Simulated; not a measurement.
# Sn chain started as a dimerised line: period, moment and channels by functional, part 3 of 4

How many channels does the Sn chain started as a dimerised line carry, and how sure is the answer?

DFT PBE, plane waves, PAW; relaxation of a chain's period (the session's first sound run).

So far, conductance of the lead as this run defines it (G₀): step 3 (the wire at its relaxed period, level PBE, functional PBE) 3.00; step 5 (PBEsol, another cell) 3.00.

## (6) Relaxation of atoms and period

This step: DFT RPBE, plane waves, PAW; relaxation of a chain's period.

The relaxation is repeated under another functional. RPBE strengthens the exchange enhancement and tends to longer, weaker bonds than PBE.

input.yaml reads:

```yaml
crystal:
  lattice:
    - [7.5, 0.0, 0.0]
    - [0.0, 7.5, 0.0]
    - [0.0, 0.0, 5.282]
  atoms:
    - { symbol: Sn, position: [0.5, 0.5, 0.0], spin: 0.5 }
    - { symbol: Sn, position: [0.5, 0.5, 0.45], spin: 0.5 }
magnetization:
  spin_polarized: true
kpoints:
  mp_grid: { grid: [1, 1, 16] }
scf:
  occupations: { method: fermi_dirac, width: 0.05 }
hamiltonian:
  xc: rpbe
relax:
  cell: { fix: [a, b, alpha, beta, gamma] }
  max_steps: 60
```

Launch:

```console
$ dft run input.yaml --threads 4 --pin off --max-ram 8192MiB --backend cpu --events-out ev --progress --plain --runs-dir out
```

Numbers of over 12 decimals in the logs are rounded to 6 here.

Output:

```text
[...]
Crystal: 2 atoms, lattice volume = 297.113 Å³
Basis set: ecut = 420 eV, 5833 PW (Γ), exchange–correlation on 108×108×72 points (8 copies of the dense FFT grid, shifted against one another)
Bands: 19, of which v1, the nominal top of the filled ones, is band 14 counted from 1 (13 counted from 0)
Symmetry: 16 space group operations
[...]
0.000000       0.257919       0.000000
        0.000000       0.000000       0.011359
  P = ⅓ Tr σ = 0.1757 GPa (1.757 kbar)
--- Relaxed structure (5 steps of the walk, 5 accepted, 1 SCFs on fresh bases) ---
[...]
cell:  # Å, volume = 311.3240 Å³
    - [7.5, 0.0, 0.0]
    - [0.0, 7.5, 0.0]
    - [0.0, 0.0, 5.534649]
  atoms:
    - { symbol: Sn, position: [0.5, 0.5, -0.025000] }
    - { symbol: Sn, position: [0.5, 0.5, 0.475000] }
[key lines of the parts left out:]
SCF converged after 6 iterations
Magnetization: -0.0000 μB (14.0000 up, 14.0000 down)
Free energy (F): -12063.148540 eV
Fermi energy:    -1.639014 eV
```

The job ended after 11 s (4 threads of Arm Neoverse V2, shared host; peak memory 0.59 GiB; 41 s of CPU time).

The steps of the relaxation:

```csv
step,energy less that of the first step (eV),largest force component (eV/Å),pressure (GPa),volume (Å³)
1,0.0000,4.4835,1.89,297.11
2,-0.4783,1.7933,1.20,299.54
3,-0.6746,0.0223,0.28,309.52
4,-0.6760,0.0004,0.22,310.53
5,-0.6763,0.0000,0.18,311.32
6*,-0.6771,0.0000,0.18,311.32
```

Relaxation steps marked * repeat the geometry before them on a plane-wave basis chosen anew for their cell, so energy and pressure can jump there.

The run keeps the 16 symmetry operations that it works with, so distortions that break them were not tested.

```csv
cell as run,before,after,change
c (Å),5.282,5.535,+4.8 %
```

The atoms that moved most (Å, along periodic axes as changes of fractional coordinates times the final cell, across vacuum about the mean position):

```csv
atom,dx,dy,dz,length
Sn1,0.000,0.000,-0.138,0.138
Sn2,0.000,0.000,0.138,0.138
```

Final coordinates:

```cif
data_structure
_symmetry_space_group_name_H-M 'P 1'
_symmetry_Int_Tables_number 1
_cell_length_a 7.5000
_cell_length_b 7.5000
_cell_length_c 5.5346
_cell_angle_alpha 90.000
_cell_angle_beta 90.000
_cell_angle_gamma 90.000
_cell_volume 311.32
loop_
_atom_site_label
_atom_site_type_symbol
_atom_site_fract_x
_atom_site_fract_y
_atom_site_fract_z
_atom_site_occupancy
Sn1 Sn 0.50000 0.50000 0.97500 1
Sn2 Sn 0.50000 0.50000 0.47500 1
```

The cell's length comes to 5.535 Å, +0.9 % against the first run, with no moment. The two atoms stand evenly on a line, so the true period is half of it.

## (7) Bands of the perfect wire, level RPBE, functional RPBE

This step: DFT RPBE, plane waves, PAW; channels and complex bands of a perfect chain.

The channels are counted again under RPBE, at the period that it gave.

input.yaml reads:

```yaml
crystal:
  lattice:
    - [7.5, 0.0, 0.0]
    - [0.0, 7.5, 0.0]
    - [0.0, 0.0, 5.5346485446]
  atoms:
    - { symbol: Sn, position: [0.5, 0.5, 0.975000154] }
    - { symbol: Sn, position: [0.5, 0.5, 0.474999846] }
kpoints:
  mp_grid: { grid: [1, 1, 15] }
  band_path: { path: ["Γ", Z], npoints: 60 }
scf:
  occupations: { method: fermi_dirac, width: 0.05 }
hamiltonian:
  xc: rpbe
output:
  transmission:
    e_range: [-2, 2]
    de: 0.035
    kmesh: [1, 1]
    reduced_basis: true
    leads: [[0, 0]]
  dos: { projected: true, e_range: [-6, 4] }
```

Output:

```text
[...]
Crystal: 2 atoms, lattice volume = 311.324 Å³
Basis set: ecut = 420 eV, 6115 PW (Γ)
Bands: 18, of which v1, the nominal top of the filled ones, is band 14 counted from 1 (13 counted from 0)
Symmetry: 32 space group operations
[...]
k-points: 8 of 15
[...]
k-point 7: bands = [... 10 lower, -8.8217, -8.4780, -1.2624, -1.2624, -0.9211, -0.9211, 1.7602, 2.2134]
--- Transmission ---
  basis      : 497 plane waves across, 7 finite elements along
  points     : 1, standing for a mesh of 1 x 1
[...]
crystal 0  : Sn2, at the sites [0, 0], period 5.5346 Å: whole cells are its period
[...]
filled         : 20.3 meV over the level at which it is neutral
    channels       : 3.000000e0 a spin
[...]
[key lines of the parts left out:]
SCF converged after 6 iterations
Free energy (F): -12063.157440 eV
Fermi energy:    -1.615940 eV
```

Run time: 17 s. Hardware: 4 threads; peak memory 0.57 GiB.

At the computed energy nearest the Fermi level there are 3 channels a spin, and the thermal average gives 3.00 G₀.

## (8) Relaxation of atoms and period

This step: DFT LDA, plane waves, PAW; relaxation of a chain's period.

The relaxation is repeated under another functional. LDA has no gradient terms and tends to overbind, so it marks the short end of the likely bond lengths.

input.yaml reads:

```yaml
crystal:
  lattice:
    - [7.5, 0.0, 0.0]
    - [0.0, 7.5, 0.0]
    - [0.0, 0.0, 5.282]
  atoms:
    - { symbol: Sn, position: [0.5, 0.5, 0.0], spin: 0.5 }
    - { symbol: Sn, position: [0.5, 0.5, 0.45], spin: 0.5 }
magnetization:
  spin_polarized: true
kpoints:
  mp_grid: { grid: [1, 1, 16] }
scf:
  occupations: { method: fermi_dirac, width: 0.05 }
hamiltonian:
  xc: lda
relax:
  cell: { fix: [a, b, alpha, beta, gamma] }
  max_steps: 60
```

Output:

```text
[...]
Crystal: 2 atoms, lattice volume = 297.113 Å³
Basis set: ecut = 420 eV, 5833 PW (Γ)
Bands: 19, of which v1, the nominal top of the filled ones, is band 14 counted from 1 (13 counted from 0)
Symmetry: 16 space group operations
[...]
k-points: 9 of 16
[...]
Starting moments: Σ|m| = 1 μB on 2 of 2 sites
[...]
0.000000       0.237112       0.000000
        0.000000       0.000000       0.001816
  P = ⅓ Tr σ = 0.1587 GPa (1.587 kbar)
--- Relaxed structure (5 steps of the walk, 5 accepted, 1 SCFs on fresh bases) ---
[...]
cell:  # Å, volume = 301.9965 Å³
    - [7.5, 0.0, 0.0]
    - [0.0, 7.5, 0.0]
    - [0.0, 0.0, 5.368827]
  atoms:
    - { symbol: Sn, position: [0.5, 0.5, -0.025000] }
    - { symbol: Sn, position: [0.5, 0.5, 0.475000] }
[key lines of the parts left out:]
SCF converged after 4 iterations
Magnetization: -0.0000 μB (14.0000 up, 14.0000 down)
Free energy (F): -11755.744245 eV
Fermi energy:    -1.956930 eV
```

Wall time 8.8 s (4 threads); peak memory 0.54 GiB; 32 s of CPU time.

Step by step:

```csv
step,energy less that of the first step (eV),largest force component (eV/Å),pressure (GPa),volume (Å³)
1,0.0000,4.0552,1.29,297.11
2,-0.3198,1.9937,0.99,292.58
3,-0.4995,0.2037,-0.02,304.72
4,-0.5063,0.0047,0.23,301.07
5,-0.5068,0.0001,0.16,302.00
6*,-0.5071,0.0000,0.16,302.00
```

Relaxation steps marked * repeat the geometry before them on a plane-wave basis chosen anew for their cell, so energy and pressure can jump there.

Forces are held to the 16 operations that the run works with; a distortion that breaks them can't arise in this run.

```csv
cell as run,before,after,change
c (Å),5.282,5.369,+1.6 %
```

The atoms that moved most (Å, along periodic axes as changes of fractional coordinates times the final cell, across vacuum about the mean position):

```csv
atom,dx,dy,dz,length
Sn1,0.000,0.000,-0.134,0.134
Sn2,0.000,0.000,0.134,0.134
```

Final coordinates:

```xyz
2
Lattice="7.5000 0.0000 0.0000 0.0000 7.5000 0.0000 0.0000 0.0000 5.3688" Properties=species:S:1:pos:R:3
Sn    3.7500    3.7500   -0.1342
Sn    3.7500    3.7500    2.5502
```

The cell's length comes to 5.369 Å, -2.2 % against the first run, with no moment. The two atoms stand evenly on a line, so the true period is half of it.

## (9) Bands of the perfect wire, level LDA, functional LDA

This step: DFT LDA, plane waves, PAW; channels and complex bands of a perfect chain.

The channels are counted again under LDA, at the period that it gave.

input.yaml reads:

```yaml
crystal:
  lattice:
    - [7.5, 0.0, 0.0]
    - [0.0, 7.5, 0.0]
    - [0.0, 0.0, 5.3688266944]
  atoms:
    - { symbol: Sn, position: [0.5, 0.5, 0.974999859] }
    - { symbol: Sn, position: [0.5, 0.5, 0.475000141] }
kpoints:
  mp_grid: { grid: [1, 1, 15] }
  band_path: { path: ["Γ", Z], npoints: 60 }
scf:
  occupations: { method: fermi_dirac, width: 0.05 }
hamiltonian:
  xc: lda
output:
  transmission:
    e_range: [-2, 2]
    de: 0.035
    kmesh: [1, 1]
    reduced_basis: true
    leads: [[0, 0]]
  dos: { projected: true, e_range: [-6, 4] }
```

Output:

```text
[...]
Crystal: 2 atoms, lattice volume = 301.997 Å³
Basis set: ecut = 420 eV, 5937 PW (Γ)
Bands: 18, of which v1, the nominal top of the filled ones, is band 14 counted from 1 (13 counted from 0)
Symmetry: 32 space group operations
[...]
k-points: 8 of 15
[...]
k-point 7: bands = [... 10 lower, -9.3100, -8.9454, -1.5509, -1.5509, -1.1821, -1.1821, 1.9514, 2.3085]
--- Transmission ---
  basis      : 497 plane waves across, 7 finite elements along
  points     : 1, standing for a mesh of 1 x 1
[...]
crystal 0  : Sn2, at the sites [0, 0], period 5.3688 Å: whole cells are its period
[...]
filled         : 13.1 meV under the level at which it is neutral
    channels       : 3.000000e0 a spin
[...]
[key lines of the parts left out:]
SCF converged after 6 iterations
Free energy (F): -11755.736861 eV
Fermi energy:    -1.929093 eV
```

The job ended after 16 s (4 threads; peak memory 0.56 GiB; 59 s of CPU time).

At the computed energy nearest the Fermi level there are 3 channels a spin, and the thermal average gives 3.00 G₀.

## (10) Side by side

Times are for 4 threads of Arm Neoverse V2, shared host. Results by setting:

```csv
no.,level,conductance of the lead as this run defines it (G₀),time,memory (GiB)
1,PBE,3.000,14 s,0.56
2,PBEsol,3.000,16 s,0.57
3,RPBE,3.000,17 s,0.57
4,LDA,3.000,16 s,0.56
```

The runs together. Table of open channels of the lead by energy, zero at the Fermi level:

```csv
energy (eV),PBE = RPBE,PBEsol,LDA
-2.000,1,1,1
-1.790,1,1,1
-1.615,1,1,1
-1.405,1,1,1
-1.195,1,1,1
-0.985,1,1,1
-0.810,3,3,3
-0.600,3,3,3
-0.390,3,3,3
-0.215,3,3,3
-0.005,3,3,3
0.205,3,3,3
0.415,3,3,3
0.590,3,3,3
0.800,3,3,3
1.010,3,3,3
1.185,3,3,3
1.395,3,3,3
1.605,3,3,3
1.815,3,3,3
```

## (11) Relaxing the period, cutoff 979.61 eV

This step: DFT PBE, plane waves, norm-conserving; relaxation of a chain's period.

The same functional on other atomic datasets tests how far the result hangs on the treatment of the cores. Against the first PBE run of this kind, the cutoff is 979.61 eV against 420.

input.yaml reads:

```yaml
crystal:
  lattice:
    - [7.5, 0.0, 0.0]
    - [0.0, 7.5, 0.0]
    - [0.0, 0.0, 5.282]
  atoms:
    - { symbol: Sn, position: [0.5, 0.5, 0.0], spin: 0.5 }
    - { symbol: Sn, position: [0.5, 0.5, 0.45], spin: 0.5 }
magnetization:
  spin_polarized: true
kpoints:
  mp_grid: { grid: [1, 1, 16] }
scf:
  occupations: { method: fermi_dirac, width: 0.05 }
hamiltonian:
  xc: pbe
  pseudopotentials: { kind: nc, accuracy: standard }
relax:
  cell: { fix: [a, b, alpha, beta, gamma] }
  max_steps: 60
```

Output:

```text
[...]
Crystal: 2 atoms, lattice volume = 297.113 Å³
Basis set: ecut = 979.609905 eV, 20707 PW (Γ), exchange–correlation on 160×160×108 points (8 copies of the dense FFT grid, shifted against one another)
Bands: 19, of which v1, the nominal top of the filled ones, is band 14 counted from 1 (13 counted from 0)
Symmetry: 16 space group operations
[...]
0.000000       0.247971       0.000000
        0.000000       0.000000       0.032584
  P = ⅓ Tr σ = 0.1762 GPa (1.762 kbar)
--- Relaxed structure (5 steps of the walk, 5 accepted, 1 SCFs on fresh bases) ---
[...]
cell:  # Å, volume = 308.4428 Å³
    - [7.5, 0.0, 0.0]
    - [0.0, 7.5, 0.0]
    - [0.0, 0.0, 5.483427]
  atoms:
    - { symbol: Sn, position: [0.5, 0.5, -0.025001] }
    - { symbol: Sn, position: [0.5, 0.5, 0.475001] }
[key lines of the parts left out:]
SCF converged after 5 iterations
Magnetization: -0.0000 μB (14.0000 up, 14.0000 down)
Free energy (F): -4287.792020 eV
Fermi energy:    -1.677269 eV
```

Run time: 32 s. Hardware: 4 threads; peak memory 1.2 GiB; 2.1 min of CPU time.

The cell's length comes to 5.483 Å, -0.1 % against the first run, with no moment. The two atoms stand evenly on a line, so the true period is half of it.

## (12) The relaxed wire

This step: DFT PBE, plane waves, PAW; relaxation of a chain's period.

No moment formed, so a run without spin should agree; this checks it and saves time.

input.yaml, the sections that differ from step 11:

```yaml
crystal:
  lattice:
    - [7.5, 0.0, 0.0]
    - [0.0, 7.5, 0.0]
    - [0.0, 0.0, 5.282]
  atoms:
    - { symbol: Sn, position: [0.5, 0.5, 0.0] }
    - { symbol: Sn, position: [0.5, 0.5, 0.45] }
hamiltonian:
  xc: pbe
# kpoints, scf, relax: as in step 11
# magnetization: removed
```

Output:

```text
[...]
Crystal: 2 atoms, lattice volume = 297.113 Å³
Basis set: ecut = 420 eV, 5833 PW (Γ), exchange–correlation on 108×108×72 points (8 copies of the dense FFT grid, shifted against one another)
Bands: 18, of which v1, the nominal top of the filled ones, is band 14 counted from 1 (13 counted from 0)
Symmetry: 16 space group operations
[...]
k-points: 9 of 16
[...]
0.248416       0.000000       0.000000
        0.000000       0.248416       0.000000
        0.000000       0.000000       0.000072
  P = ⅓ Tr σ = 0.1656 GPa (1.656 kbar)
--- Relaxed structure (5 steps of the walk, 5 accepted, 1 SCFs on fresh bases) ---
[...]
cell:  # Å, volume = 308.6669 Å³
    - [7.5, 0.0, 0.0]
    - [0.0, 7.5, 0.0]
    - [0.0, 0.0, 5.487412]
  atoms:
    - { symbol: Sn, position: [0.5, 0.5, -0.025003] }
    - { symbol: Sn, position: [0.5, 0.5, 0.475003] }
[key lines of the parts left out:]
SCF converged after 6 iterations
Free energy (F): -12045.680428 eV
Fermi energy:    -1.729859 eV
```

Run time: 4.3 s. Hardware: 4 threads; peak memory 0.54 GiB.

The cell's length comes to 5.487 Å, +0.0 % against the first run, with spin left out. The two atoms stand evenly on a line, so the true period is half of it.

## (13) Comparing the runs

Times are for 4 threads of Arm Neoverse V2, shared host. The runs compared:

```csv
no.,level,cell length along the wire (Å),time,memory (GiB)
1,PBE,5.487,11 s,0.59
2,PBEsol,5.418,10 s,0.58
3,RPBE,5.535,11 s,0.59
4,LDA,5.369,8.8 s,0.54
5,"PBE, NC files",5.483,32 s,1.2
6,"PBE, no spin",5.487,4.3 s,0.54
```

## (14) With spin-orbit coupling

This step: DFT PBE, plane waves, fully relativistic PAW; channels of a perfect chain with spin-orbit coupling.

Spin-orbit coupling mixes the spins and splits bands that cross or touch without it, so it can open or close channels. Fully relativistic datasets take the place of the scalar ones. The window is narrow, since spinor matrices are twice as large.

input.yaml reads:

```yaml
crystal:
  lattice:
    - [7.5, 0.0, 0.0]
    - [0.0, 7.5, 0.0]
    - [0.0, 0.0, 5.4873998569]
  atoms:
    - { symbol: Sn, position: [0.5, 0.5, 0.974998935] }
    - { symbol: Sn, position: [0.5, 0.5, 0.475001065] }
kpoints:
  mp_grid: { grid: [1, 1, 15] }
  band_path: { path: ["Γ", Z], npoints: 60 }
scf:
  occupations: { method: fermi_dirac, width: 0.05 }
hamiltonian:
  xc: pbe
  pseudopotentials: { kind: paw_fr }
output:
  transmission:
    e_range: [-0.42, 0.42]
    de: 0.035
    kmesh: [1, 1]
    reduced_basis: false
    leads: [[0, 0]]
magnetization:
  noncollinear: true
  spin_orbit: true
```

Output:

```text
[...]
non-collinear run that drives no moment, with spin-orbit: no starting moment large enough to seed its density (crystal.atoms[].spin), no starting occupations that ask for one, no magnetisation constraint and no magnetic field, so the semilocal B_xc is pinned to zero
Crystal: 2 atoms, lattice volume = 308.666 Å³
Basis set: ecut = 420 eV, 6091 PW (Γ)
Bands: 36, of which v1, the nominal top of the filled ones, is band 28 counted from 1 (27 counted from 0)
Symmetry: 32 space group operations + 32 with time reversal
[...]
k-points: 8 of 15
Projection manifold: j_resolved (fully-relativistic pseudo-atomic orbitals)
[...]
SCF iter   1: F=—  HF=-12050.098432 eV  |F-HF|=—  |Δ(HF+E_count)|=         —  Δρ=6.86e-3  dr2=2.78e-1  dr2_m=0.00e0 (ungated)  ethr=9.83e-4  |M|=0.00e0 ∫|m|=0.00e0 μB  |m|>n=0.0e0 m-floor=0.0e0 τ_xc=0.0e0  β_m=1.00  ⟨swp⟩=1.2  Hψ=1079  notcnv=0
[...]
spin=Noncollinear: LDOS preconditioning applied to the charge; magnetization (m_x, m_y, m_z) channels mix plain (no charge-response kernel on spin).
SCF iter   2: F=—  HF=-12049.984159 eV  |F-HF|=—  |Δ(HF+E_count)|=   1.14e-1  Δρ=2.51e-3  dr2=1.64e-2  dr2_m=0.00e0 (ungated)  ethr=9.83e-4  |M|=0.00e0 ∫|m|=0.00e0 μB  |m|>n=0.0e0 m-floor=0.0e0 τ_xc=0.0e0  β_m=0.98  ⟨swp⟩=4.0  Hψ=299  notcnv=0
[...]
SCF iter   7: F=-12049.994715 eV  HF=-12049.994715 eV  |F-HF|=4.61e-9  |Δ(HF+E_count)|=   2.47e-7  Δρ=1.48e-6  dr2=6.64e-9  dr2_m=0.00e0 (ungated)  ethr=3.57e-10  |M|=0.00e0 ∫|m|=0.00e0 μB  |m|>n=0.0e0 m-floor=0.0e0 τ_xc=0.0e0  ⟨swp⟩=7.6  Hψ=528  notcnv=0
SCF 1 converged in 7 iterations: F = -12049.994715 eV  dr2 = 6.64e-9
[...]
transmission: 7 of 7 steps passed
SCF converged after 7 iterations
Magnetization: |M| = 0.0000 μB,  M = (+0.0000, +0.0000, +0.0000) μB
Absolute magnetization: 0.0000 μB (∫|m|)
  site 0: m = (+0.0000, +0.0000, +0.0000) μB, |m| = 0.0000 μB  (R = 1.13 Å)
  site 1: m = (+0.0000, +0.0000, +0.0000) μB, |m| = 0.0000 μB  (R = 1.13 Å)
Free energy (F): -12049.994715 eV
[...]
Internal energy: -12049.977692 eV  (E = F + TS)
E sigma→0 (E₀):  -12049.986204 eV
Entropy (-TS):   -0.017022 eV (-8.511 meV/atom)
Fermi energy:    -1.737998 eV
[...]
--- Band table (eV; the first three rows and the last of 8) ---
  k-point 0: bands = [... 24 lower, -4.3665, -4.3665, -2.6891, -2.6891, -2.3990, -2.3990, 1.2972, 1.2972, ... 4 higher]
  k-point 1: bands = [... 24 lower, -3.8096, -3.8096, -2.6640, -2.6640, -2.3736, -2.3736, 1.1851, 1.1851, ... 4 higher]
  k-point 2: bands = [... 24 lower, -3.0020, -3.0020, -2.5889, -2.5889, -2.2980, -2.2980, 0.8956, 0.8956, ... 4 higher]
  k-point 7: bands = [... 24 lower, -1.5039, -1.5039, -1.1984, -1.1984, -1.1626, -1.1626, -0.8475, -0.8475, ... 4 higher]
--- Transmission ---
  basis      : 497 plane waves across, 7 finite elements along
  points     : 1, standing for a mesh of 1 x 1
[...]
crystal 0  : Sn2, at the sites [0, 0], period 5.4874 Å: whole cells are its period
[...]
filled         : 19.9 meV under the level at which it is neutral
    channels       : 6.000000e0 of both spins
[...]
```

Wall time 5.5 min (4 threads); peak memory 4.2 GiB.

Numbers from this step:

| Property | Result |
| --- | --- |
| energy at zero smearing | -12049.9862 eV |
| channels at the energy nearest the Fermi level, both spins | 6 |

The open channels of the lead, both spins stays at 6 for energy from -0.42 to 0.42 eV.

[end of part 3 of 4]

[Logs are printed without paths, hosts, clocks, repeated set-up lines and the standing remarks that a program may print on its own settings, such as how far it seeks lower states.]

[Hosts, paths, dates, database ids (printed as entryN), source tags and the programs' standing remarks are cut or masked in the printed files.]
